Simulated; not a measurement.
## Mg(0001) / 5.0 Å vacuum / Mg(0001): how fine must the k-mesh be?

How does the current of Mg(0001) / 5.0 Å vacuum / Mg(0001) move with the k-mesh?

Calculated with an electronic-structure code; plane-wave DFT, PBE, PAW files; density and current solved under bias between two reservoirs (Landauer), atoms on ideal sites.

## 1. The structure

The cell holds 20 atoms: 20 Mg. Its edges and angles: a = 3.209 Å, b = 3.209 Å, c = 65.893 Å, α = 90.0°, β = 90.0°, γ = 120.0°. It derives from Mg. Regions: left lead, 10 atoms (10 Mg); right lead, 10 atoms (10 Mg). Vacuum lies along c.

## 2. Transmission mesh of span 12 Å

This rung takes 4×4 points for the density and 6×6 for the transmission; the ladder names a rung by the width, 12 Å, that the transmission's count times the spacing of lattice rows has to reach. The coarsest rung comes first, to see how wrong a quick look can be.

input.yaml

```yaml
crystal:
  lattice:
    - [3.20927, 0.0, 0.0]
    - [-1.604635, 2.7793093476, 0.0]
    - [0.0, 0.0, 65.89297]
  atoms:
    - { symbol: Mg, position: [0.3333333333, 0.6666666667, 0.1062328804] }
    - { symbol: Mg, position: [0.6666666667, 0.3333333333, 0.1457691921] }
    - { symbol: Mg, position: [0.3333333333, 0.6666666667, 0.1853055038] }
    - { symbol: Mg, position: [0.6666666667, 0.3333333333, 0.2248418154] }
    - { symbol: Mg, position: [0.3333333333, 0.6666666667, 0.2643781271] }
    - { symbol: Mg, position: [0.6666666667, 0.3333333333, 0.3039144388] }
    - { symbol: Mg, position: [0.3333333333, 0.6666666667, 0.3434507505] }
    - { symbol: Mg, position: [0.6666666667, 0.3333333333, 0.3829870622] }
    - { symbol: Mg, position: [0.3333333333, 0.6666666667, 0.4225233739] }
    - { symbol: Mg, position: [0.6666666667, 0.3333333333, 0.4620596856] }
    - { symbol: Mg, position: [0.6666666667, 0.3333333333, 0.5379403144] }
    - { symbol: Mg, position: [0.3333333333, 0.6666666667, 0.5774766261] }
    - { symbol: Mg, position: [0.6666666667, 0.3333333333, 0.6170129378] }
    - { symbol: Mg, position: [0.3333333333, 0.6666666667, 0.6565492495] }
    - { symbol: Mg, position: [0.6666666667, 0.3333333333, 0.6960855612] }
    - { symbol: Mg, position: [0.3333333333, 0.6666666667, 0.7356218729] }
    - { symbol: Mg, position: [0.6666666667, 0.3333333333, 0.7751581846] }
    - { symbol: Mg, position: [0.3333333333, 0.6666666667, 0.8146944962] }
    - { symbol: Mg, position: [0.6666666667, 0.3333333333, 0.8542308079] }
    - { symbol: Mg, position: [0.3333333333, 0.6666666667, 0.8937671196] }
kpoints:
  mp_grid: { grid: [4, 4, 1] }
hamiltonian:
  xc: pbe
scf:
  occupations: { method: fermi_dirac, width: 0.1 }
  max_iter: 80
output:
  current_voltage:
    leads: [[4, 6], [14, 16]]
    bias: [0.5]
    kmesh: [6, 6]
    de: 0.036
    electrode_ends: [9, 10]
  write_potential: true
  write_density: true
  volumetric_format: npy
```

The run is started by

```bash
$ dft run input.yaml --threads 8 --pin off --max-ram 14336MiB --backend cpu --events-out ev --progress --plain --runs-dir out
```

Numbers of over 12 decimals in the logs are rounded to 6 here.

Output:

```text
Engine: dft, aarch64-unknown-linux-gnu
Pseudopotentials: kind: paw
Pseudopotential: Mg, paw, valence charge 10, recommended cutoff 420 eV (normal), Mg.paw
Functional definition: PBE
  parameter kappa = 0.804
  parameter beta = 0.066725
  exchange = pbe_x(kappa = kappa, mu = beta*pi^2/3)
  correlation = pbe_c(beta = beta)
Crystal: 20 atoms, lattice volume = 587.736 Å³
Basis set: ecut = 420 eV, 11681 PW (Γ)
Bands: 120, of which v1, the nominal top of the filled ones, is band 100 counted from 1 (99 counted from 0)
Symmetry: 12 space group operations
Space group: P-6m2 (ITA 187), of the structure as read, at distance tolerance 8.4e-5 Å
k-points: 4 of 16 (time reversal used)
Non-local potential: Mg, projectors of the file, l = 0: 3, l = 1: 2, l = 2: 1
PAW form: soft (Blöchl's): semilocal exchange-correlation on the pseudo side does not see the compensation charge
PAW one-centre angular grid: Mg, 110 points (default); XC on 64 Gauss nodes
Initial density: superposition of atomic densities (neutral atoms: chi_scale 0, normalization atom), corrected by the library's trained network
Initial wavefunctions: pseudopotential atomic-orbital guess
Functional: x = pbe(κ = 0.804, μ = 0.219515), c = pbe(β = 0.066725)
SCF iter   1: F=—  HF=-38476.535019 eV  |F-HF|=—  |Δ(HF+E_count)|=         —  Δρ=2.11e-3  dr2=1.64e0  ethr=1.77e-3  ⟨swp⟩=11.2  Hψ=2294  notcnv=0  defer=11
preconditioner: auto → LDOS  [insulator: Δε(μ)=0.325 eV  Ē_g=5.005 eV  σ=0.100 eV  W_gap=0.57  n_scr=88 (ndim 8)  ℏωp=9.7 eV  f_vac=0.178  D(μ)=5.61/eV (n_scr^D=26)  ε∞_Penn≈4.7  β→1.0]
SCF iter   2: F=—  HF=-38476.490726 eV  |F-HF|=—  |Δ(HF+E_count)|=   4.43e-2  Δρ=6.53e-4  dr2=5.19e-2  ethr=8.20e-4  ⟨swp⟩=2.2  Hψ=582  notcnv=0  defer=9
SCF iter   3: F=—  HF=-38476.489027 eV  |F-HF|=—  |Δ(HF+E_count)|=   1.70e-3  Δρ=1.41e-4  dr2=2.98e-3  ethr=2.60e-5  ⟨swp⟩=2.0  Hψ=547  notcnv=0  defer=9
SCF iter   4: F=—  HF=-38476.488962 eV  |F-HF|=—  |Δ(HF+E_count)|=   6.53e-5  Δρ=3.22e-5  dr2=2.49e-5  ethr=1.49e-6  ⟨swp⟩=1.8  Hψ=501  notcnv=0  defer=9
SCF iter   5: F=—  HF=-38476.488879 eV  |F-HF|=—  |Δ(HF+E_count)|=   8.28e-5  Δρ=5.37e-6  dr2=7.90e-7  ethr=1.25e-8  ⟨swp⟩=2.2  Hψ=579  notcnv=0  defer=9
SCF iter   6: F=-38476.488879 eV  HF=-38476.488879 eV  |F-HF|=1.64e-9  |Δ(HF+E_count)|=   1.27e-7  Δρ=1.24e-6  dr2=1.72e-8  ethr=5.00e-11  ⟨swp⟩=10.5  Hψ=1581  notcnv=0
SCF 1 converged in 6 iterations: F = -38476.488879 eV  dr2 = 1.72e-8
  greatest PAW one-centre occupation: 1.000 electrons in one spin orbital (limit 2), on the Mg atom at site 15 (counted from 0), in its partial waves of l = 0
bias +0 V, iteration  1: dr2 2.59e-1 eV, mean Fermi level 3.6235 eV
bias +0 V, iteration  2: dr2 2.50e-2 eV, mean Fermi level 3.6270 eV
bias +0 V, iteration  3: dr2 1.49e-5 eV, mean Fermi level 3.6274 eV
bias +0 V, iteration  4: dr2 1.63e-6 eV, mean Fermi level 3.6275 eV
bias +0 V, iteration  5: dr2 3.08e-7 eV, mean Fermi level 3.6276 eV
bias +0 V, iteration  6: dr2 8.46e-9 eV, mean Fermi level 3.6276 eV
bias +0.5 V, iteration  1: dr2 4.05e1 eV, mean Fermi level 3.6567 eV
bias +0.5 V, iteration  2: dr2 3.58e-1 eV, mean Fermi level 3.6303 eV
bias +0.5 V, iteration  3: dr2 1.99e-2 eV, mean Fermi level 3.6309 eV
bias +0.5 V, iteration  4: dr2 4.42e-3 eV, mean Fermi level 3.6285 eV
bias +0.5 V, iteration  5: dr2 4.50e-4 eV, mean Fermi level 3.6279 eV
bias +0.5 V, iteration  6: dr2 1.77e-5 eV, mean Fermi level 3.6276 eV
bias +0.5 V, iteration  7: dr2 4.72e-6 eV, mean Fermi level 3.6274 eV
bias +0.5 V, iteration  8: dr2 1.91e-7 eV, mean Fermi level 3.6274 eV
bias +0.5 V, iteration  9: dr2 2.41e-8 eV, mean Fermi level 3.6274 eV
transmission: 30 of 259 steps passed
transmission: 67 of 259 steps passed
[...]
transmission: 259 of 259 steps passed
WARN: The output density's exchange-correlation potential varies sharply where the density is thin. Do not read a vacuum level from v_tot or v_xc, or from such a field of the output density. On a cell that repeats whose density bears no net charge and no dipole along the vacuum's axis use v_es (v_loc + v_h of the components); under efield.dipole_correction with no amplitude use v_es + v_field, which holds any externa [...]
SCF converged after 6 iterations
Free energy (F): -38476.488879 eV
Harris-Foulkes:  -38476.488879 eV  (|F-HF|=1.64e-9)
Internal energy: -38476.284695 eV  (E = F + TS)
E sigma→0 (E₀):  -38476.386787 eV
Entropy (-TS):   -0.204184 eV (-10.209 meV/atom)
Fermi energy:    3.603193 eV
--- Per-component energies (eV) ---
  E_band       = -7559.858207
  E_kinetic    = 1490.502353
  E_local      = -145105.334336  (includes V_loc(G=0)·N_el)
  E_nonlocal   = 1915.752441
  E_hartree    = 67718.804084
  E_xc         = -564.705833
  E_vxc        = -728.329270  (∫ρ·V_xc dr)
  E_paw        = -5852.621573  (= ΣΔE_a)
  E_vpaw       = -570.041005  (= ΣTr[D̂ρ^β])
  E_aug_tail   = -0.000074  (compensation charges beyond the density's cutoff)
  E_ewald      = 41921.318244
  E_smearing   = -0.204184  (= −TS)
  E_closure    = -0.000000  (closes the sum)
  Σ components = -38476.488879   (vs F -38476.488879, Δ=0.00e0)
--- Band table (eV) ---
  k-point 0: bands = [... 96 lower, 0.6313, 0.7134, 1.5254, 1.6759, 2.2208, 2.4036, 3.3375, 3.5412, ... 16 higher]
  k-point 1: bands = [... 96 lower, 1.8014, 1.8811, 2.6887, 2.8393, 3.3503, 3.5309, 4.4558, 4.6501, ... 16 higher]
  k-point 2: bands = [... 96 lower, 2.6291, 2.6492, 2.6607, 2.6760, 3.3608, 3.3787, 3.4042, 3.4207, ... 16 higher]
  k-point 3: bands = [... 96 lower, 3.9617, 4.0233, 4.4749, 4.5112, 4.9263, 4.9265, 5.0698, 5.0708, ... 16 higher]
--- Current–voltage curve ---
  leads      : [4, 6] from 7.00 to 30.45 and [14, 16] from 35.45 to 58.89 Å, reservoirs outside 21.92 and 43.97
  electrodes : end at 30.45 and 35.45 Å
  density    : 161 bands, filled at a thermal energy of 1.000e-1 eV; current at 300 K
  bias (V)   current (A)   every other point   every other energy   edges, levels   drop (V)   electrons moved   misfit (meV)   iterations
        +0      0.0000e0            0.0000e0             0.0000e0        0.0000e0     +0.000            0.00e0           77.2   6
      +0.5     2.7695e-6           3.6681e-6            2.7701e-6      3.0954e-10     +0.444           1.01e-2           79.1   9
  At 0 V the conductance is 6.7400e-6 S, 7.5565e13 S/m².
```

Wall time 41 s (8 threads of Arm Neoverse V1, shared host); peak memory 1.9 GiB.

The run finished; it serves as a test, and its numbers are not taken as the result.

## 3. Transmission mesh of span 25 Å

This rung takes 7×7 points for the density and 10×10 for the transmission; the ladder names a rung by the width, 25 Å, that the transmission's count times the spacing of lattice rows has to reach.

Changes to input.yaml since step 2:

```diff
@@ -27,3 +27,3 @@
 kpoints:
-  mp_grid: { grid: [4, 4, 1] }
+  mp_grid: { grid: [7, 7, 1] }
 hamiltonian:
@@ -37,3 +37,3 @@
     bias: [0.5]
-    kmesh: [6, 6]
+    kmesh: [10, 10]
     de: 0.036
```

Output:

```text
[...]
Crystal: 20 atoms, lattice volume = 587.736 Å³
Basis set: ecut = 420 eV, 11681 PW (Γ)
Bands: 120, of which v1, the nominal top of the filled ones, is band 100 counted from 1 (99 counted from 0)
Symmetry: 12 space group operations
[...]
k-points: 8 of 49 (time reversal used)
[...]
SCF iter   1: F=—  HF=-38475.118583 eV  |F-HF|=—  |Δ(HF+E_count)|=         —  Δρ=1.12e-3  dr2=7.29e-1  ethr=1.77e-3  ⟨swp⟩=11.2  Hψ=4424  notcnv=0  defer=20
[...]
SCF iter   7: F=-38475.105975 eV  HF=-38475.105975 eV  |F-HF|=1.56e-9  |Δ(HF+E_count)|=   2.58e-9  Δρ=4.71e-7  dr2=3.06e-9  ethr=5.00e-11  ⟨swp⟩=2.4  Hψ=1913  notcnv=0
SCF 1 converged in 7 iterations: F = -38475.105975 eV  dr2 = 3.06e-9
[...]
bias +0 V, iteration  1: dr2 1.55e-2 eV, mean Fermi level 3.7189 eV
bias +0 V, iteration  2: dr2 3.00e-4 eV, mean Fermi level 3.7233 eV
bias +0 V, iteration  3: dr2 1.09e-5 eV, mean Fermi level 3.7241 eV
bias +0 V, iteration  4: dr2 2.00e-7 eV, mean Fermi level 3.7244 eV
bias +0 V, iteration  5: dr2 1.04e-8 eV, mean Fermi level 3.7244 eV
bias +0.5 V, iteration  1: dr2 6.63e1 eV, mean Fermi level 3.6913 eV
bias +0.5 V, iteration  2: dr2 3.10e0 eV, mean Fermi level 3.7264 eV
bias +0.5 V, iteration  3: dr2 1.50e-2 eV, mean Fermi level 3.7247 eV
bias +0.5 V, iteration  4: dr2 8.85e-4 eV, mean Fermi level 3.7260 eV
bias +0.5 V, iteration  5: dr2 4.68e-5 eV, mean Fermi level 3.7260 eV
bias +0.5 V, iteration  6: dr2 4.73e-6 eV, mean Fermi level 3.7260 eV
bias +0.5 V, iteration  7: dr2 2.29e-7 eV, mean Fermi level 3.7260 eV
bias +0.5 V, iteration  8: dr2 1.91e-8 eV, mean Fermi level 3.7260 eV
transmission: 67 of 518 steps passed
transmission: 104 of 518 steps passed
[...]
transmission: 518 of 518 steps passed
[...]
SCF converged after 7 iterations
Free energy (F): -38475.105975 eV
[...]
Internal energy: -38474.814750 eV  (E = F + TS)
E sigma→0 (E₀):  -38474.960363 eV
Entropy (-TS):   -0.291225 eV (-14.561 meV/atom)
Fermi energy:    3.718548 eV
[...]
--- Band table (eV; the first three rows and the last of 8) ---
  k-point 0: bands = [... 96 lower, 0.6511, 0.7352, 1.5257, 1.6788, 2.2231, 2.4076, 3.3479, 3.5522, ... 16 higher]
  k-point 1: bands = [... 96 lower, 1.0358, 1.1193, 1.9090, 2.0630, 2.5920, 2.7764, 3.7212, 3.9222, ... 16 higher]
  k-point 2: bands = [... 96 lower, 2.1741, 2.2547, 3.0350, 3.1852, 3.6967, 3.8763, 4.7739, 4.9634, ... 16 higher]
  k-point 7: bands = [... 96 lower, 4.0530, 4.0594, 4.0596, 4.0774, 4.0892, 4.1038, 4.2036, 4.2055, ... 16 higher]
--- Current–voltage curve ---
[...]
electrodes : end at 30.45 and 35.45 Å
  density    : 160 bands, filled at a thermal energy of 1.000e-1 eV; current at 300 K
[...]
+0.5     3.6286e-6           3.8473e-6            3.6269e-6       2.9208e-9     +0.456           1.01e-2           35.5   8
  At 0 V the conductance is 8.3831e-6 S, 9.3986e13 S/m².
```

Wall time 65 s (8 threads); peak memory 3.3 GiB; 7.2 min of CPU time.

The run finished; it serves as a test, and its numbers are not taken as the result.

## 4. Transmission mesh of span 50 Å

This rung takes 7×7 points for the density and 18×18 for the transmission; the ladder names a rung by the width, 50 Å, that the transmission's count times the spacing of lattice rows has to reach.

Changes to input.yaml since step 3:

```diff
@@ -37,3 +37,3 @@
     bias: [0.5]
-    kmesh: [10, 10]
+    kmesh: [18, 18]
     de: 0.036
```

Output:

```text
[...]
Crystal: 20 atoms, lattice volume = 587.736 Å³
Basis set: ecut = 420 eV, 11681 PW (Γ)
Bands: 120, of which v1, the nominal top of the filled ones, is band 100 counted from 1 (99 counted from 0)
Symmetry: 12 space group operations
[...]
k-points: 8 of 49 (time reversal used)
[...]
SCF iter   1: F=—  HF=-38475.118583 eV  |F-HF|=—  |Δ(HF+E_count)|=         —  Δρ=1.12e-3  dr2=7.29e-1  ethr=1.77e-3  ⟨swp⟩=11.2  Hψ=4424  notcnv=0  defer=20
[...]
SCF iter   7: F=-38475.105975 eV  HF=-38475.105975 eV  |F-HF|=1.56e-9  |Δ(HF+E_count)|=   2.58e-9  Δρ=4.71e-7  dr2=3.06e-9  ethr=5.00e-11  ⟨swp⟩=2.4  Hψ=1913  notcnv=0
SCF 1 converged in 7 iterations: F = -38475.105975 eV  dr2 = 3.06e-9
[...]
bias +0 V, iteration  1: dr2 1.55e-2 eV, mean Fermi level 3.7189 eV
bias +0 V, iteration  2: dr2 3.00e-4 eV, mean Fermi level 3.7233 eV
bias +0 V, iteration  3: dr2 1.09e-5 eV, mean Fermi level 3.7241 eV
bias +0 V, iteration  4: dr2 2.00e-7 eV, mean Fermi level 3.7244 eV
bias +0 V, iteration  5: dr2 1.04e-8 eV, mean Fermi level 3.7244 eV
bias +0.5 V, iteration  1: dr2 6.63e1 eV, mean Fermi level 3.6913 eV
bias +0.5 V, iteration  2: dr2 3.10e0 eV, mean Fermi level 3.7264 eV
bias +0.5 V, iteration  3: dr2 1.50e-2 eV, mean Fermi level 3.7247 eV
bias +0.5 V, iteration  4: dr2 8.85e-4 eV, mean Fermi level 3.7260 eV
bias +0.5 V, iteration  5: dr2 4.68e-5 eV, mean Fermi level 3.7260 eV
bias +0.5 V, iteration  6: dr2 4.73e-6 eV, mean Fermi level 3.7260 eV
bias +0.5 V, iteration  7: dr2 2.29e-7 eV, mean Fermi level 3.7260 eV
bias +0.5 V, iteration  8: dr2 1.91e-8 eV, mean Fermi level 3.7260 eV
transmission: 141 of 1369 steps passed
transmission: 289 of 1369 steps passed
[...]
transmission: 1369 of 1369 steps passed
[...]
SCF converged after 7 iterations
Free energy (F): -38475.105975 eV
[...]
Internal energy: -38474.814750 eV  (E = F + TS)
E sigma→0 (E₀):  -38474.960363 eV
Entropy (-TS):   -0.291225 eV (-14.561 meV/atom)
Fermi energy:    3.718548 eV
[...]
--- Band table (eV; the first three rows and the last of 8) ---
  k-point 0: bands = [... 96 lower, 0.6511, 0.7352, 1.5257, 1.6788, 2.2231, 2.4076, 3.3479, 3.5522, ... 16 higher]
  k-point 1: bands = [... 96 lower, 1.0358, 1.1193, 1.9090, 2.0630, 2.5920, 2.7764, 3.7212, 3.9222, ... 16 higher]
  k-point 2: bands = [... 96 lower, 2.1741, 2.2547, 3.0350, 3.1852, 3.6967, 3.8763, 4.7739, 4.9634, ... 16 higher]
  k-point 7: bands = [... 96 lower, 4.0530, 4.0594, 4.0596, 4.0774, 4.0892, 4.1038, 4.2036, 4.2055, ... 16 higher]
--- Current–voltage curve ---
[...]
electrodes : end at 30.45 and 35.45 Å
  density    : 160 bands, filled at a thermal energy of 1.000e-1 eV; current at 300 K
[...]
At 0 V the conductance is 8.7302e-6 S, 9.7877e13 S/m².
```

Run time: 97 s. Hardware: 8 threads; peak memory 3.3 GiB.

Numbers from this step:

```yaml
free_energy: -38475.1060 eV
energy_at_zero_smearing: -38474.9604 eV
fermi_energy: 3.719 eV
conductance_at_0_v: 9.79e13 S/m²
conductance_at_0_v_per_cell: 0.1127 G₀
current_at_0p5_v: 3.44e-6 A
voltage_drop_at_0p5_v: 0.4556 V
cell_area: 8.920 Å²
i_v_at_the_lowest_positive_bias_per_cell: 0.08870 G₀
```

Cell area 8.920 Å². Current through one cell, I against bias:

| bias (V) | current through one cell, I (μA) |
| --- | --- |
| 0.000 | 0 |
| 0.500 | 3.44 |

Curves for up to five of the biases; the window between the two Fermi levels is ±V/2. Transmission per spin, zone mean against energy, zero at the mean Fermi level; read off at these points:

| energy (eV) | 0 V | 0.5 V |
| --- | --- | --- |
| -0.540 | - | 0.0632 |
| -0.504 | - | 0.0647 |
| -0.468 | - | 0.0636 |
| -0.432 | - | 0.0599 |
| -0.396 | - | 0.0619 |
| -0.360 | - | 0.0648 |
| -0.324 | - | 0.0701 |
| -0.288 | 0.0960 | 0.0744 |
| -0.252 | 0.0955 | 0.0684 |
| -0.216 | 0.0954 | 0.0715 |
| -0.180 | 0.0950 | 0.0770 |
| -0.144 | 0.0992 | 0.0822 |
| -0.108 | 0.106 | 0.0800 |
| -0.072 | 0.113 | 0.0833 |
| -0.036 | 0.105 | 0.0869 |
| 0.000 | 0.110 | 0.0912 |
| 0.036 | 0.116 | 0.0900 |
| 0.072 | 0.125 | 0.0889 |
| 0.108 | 0.148 | 0.0958 |
| 0.144 | 0.123 | 0.105 |
| 0.180 | 0.128 | 0.100 |
| 0.216 | 0.131 | 0.0958 |
| 0.252 | 0.133 | 0.0994 |
| 0.288 | 0.132 | 0.109 |
| 0.324 | - | 0.120 |
| 0.360 | - | 0.121 |
| 0.396 | - | 0.119 |
| 0.432 | - | 0.133 |
| 0.468 | - | 0.139 |
| 0.504 | - | 0.143 |
| 0.540 | - | 0.142 |

The open channels of the leads at 0 V, zone mean by energy, zero at the Fermi level:

| energy (eV) | channels left | channels right |
| --- | --- | --- |
| -0.288 | 0.948 | 0.948 |
| -0.252 | 0.929 | 0.929 |
| -0.216 | 0.929 | 0.929 |
| -0.180 | 0.892 | 0.892 |
| -0.144 | 0.855 | 0.855 |
| -0.108 | 0.855 | 0.855 |
| -0.072 | 0.929 | 0.929 |
| -0.036 | 0.873 | 0.873 |
| 0.000 | 0.873 | 0.873 |
| 0.036 | 0.948 | 0.948 |
| 0.072 | 0.966 | 0.966 |
| 0.108 | 0.960 | 0.960 |
| 0.144 | 0.954 | 0.954 |
| 0.180 | 0.972 | 0.972 |
| 0.216 | 0.972 | 0.972 |
| 0.252 | 0.991 | 0.991 |
| 0.288 | 0.991 | 0.991 |

The Hartree potential energy less that at 0 V, planar mean, 0.5 V by z:

| z (Å) | Hartree potential energy less that at 0 V, planar mean, 0.5 V (eV) |
| --- | --- |
| 2 | 0.0964 |
| 4 | 0.191 |
| 6 | 0.249 |
| 8 | 0.251 |
| 10 | 0.246 |
| 12 | 0.244 |
| 14 | 0.241 |
| 16 | 0.239 |
| 18 | 0.231 |
| 20 | 0.232 |
| 22 | 0.236 |
| 24 | 0.226 |
| 26 | 0.225 |
| 28 | 0.218 |
| 30 | 0.221 |
| 32 | 0.171 |
| 34 | -0.183 |
| 36 | -0.221 |
| 38 | -0.216 |
| 40 | -0.222 |
| 42 | -0.222 |
| 44 | -0.231 |
| 46 | -0.226 |
| 48 | -0.230 |
| 50 | -0.240 |
| 52 | -0.243 |
| 54 | -0.243 |
| 56 | -0.246 |
| 58 | -0.254 |
| 60 | -0.253 |
| 62 | -0.194 |
| 64 | -0.0950 |

The biased cycles converged, and the potential of a lead differs from one period to the next by at most 36 meV, within some hundredths of an eV as wanted.

[end of part 1 of 2]

[Logs are printed without paths, hosts, clocks, repeated set-up lines and the standing remarks that a program may print on its own settings, such as how far it seeks lower states.]

[Hosts, paths, dates, database ids (printed as entryN), source tags and the programs' standing remarks are cut or masked in the printed files.]
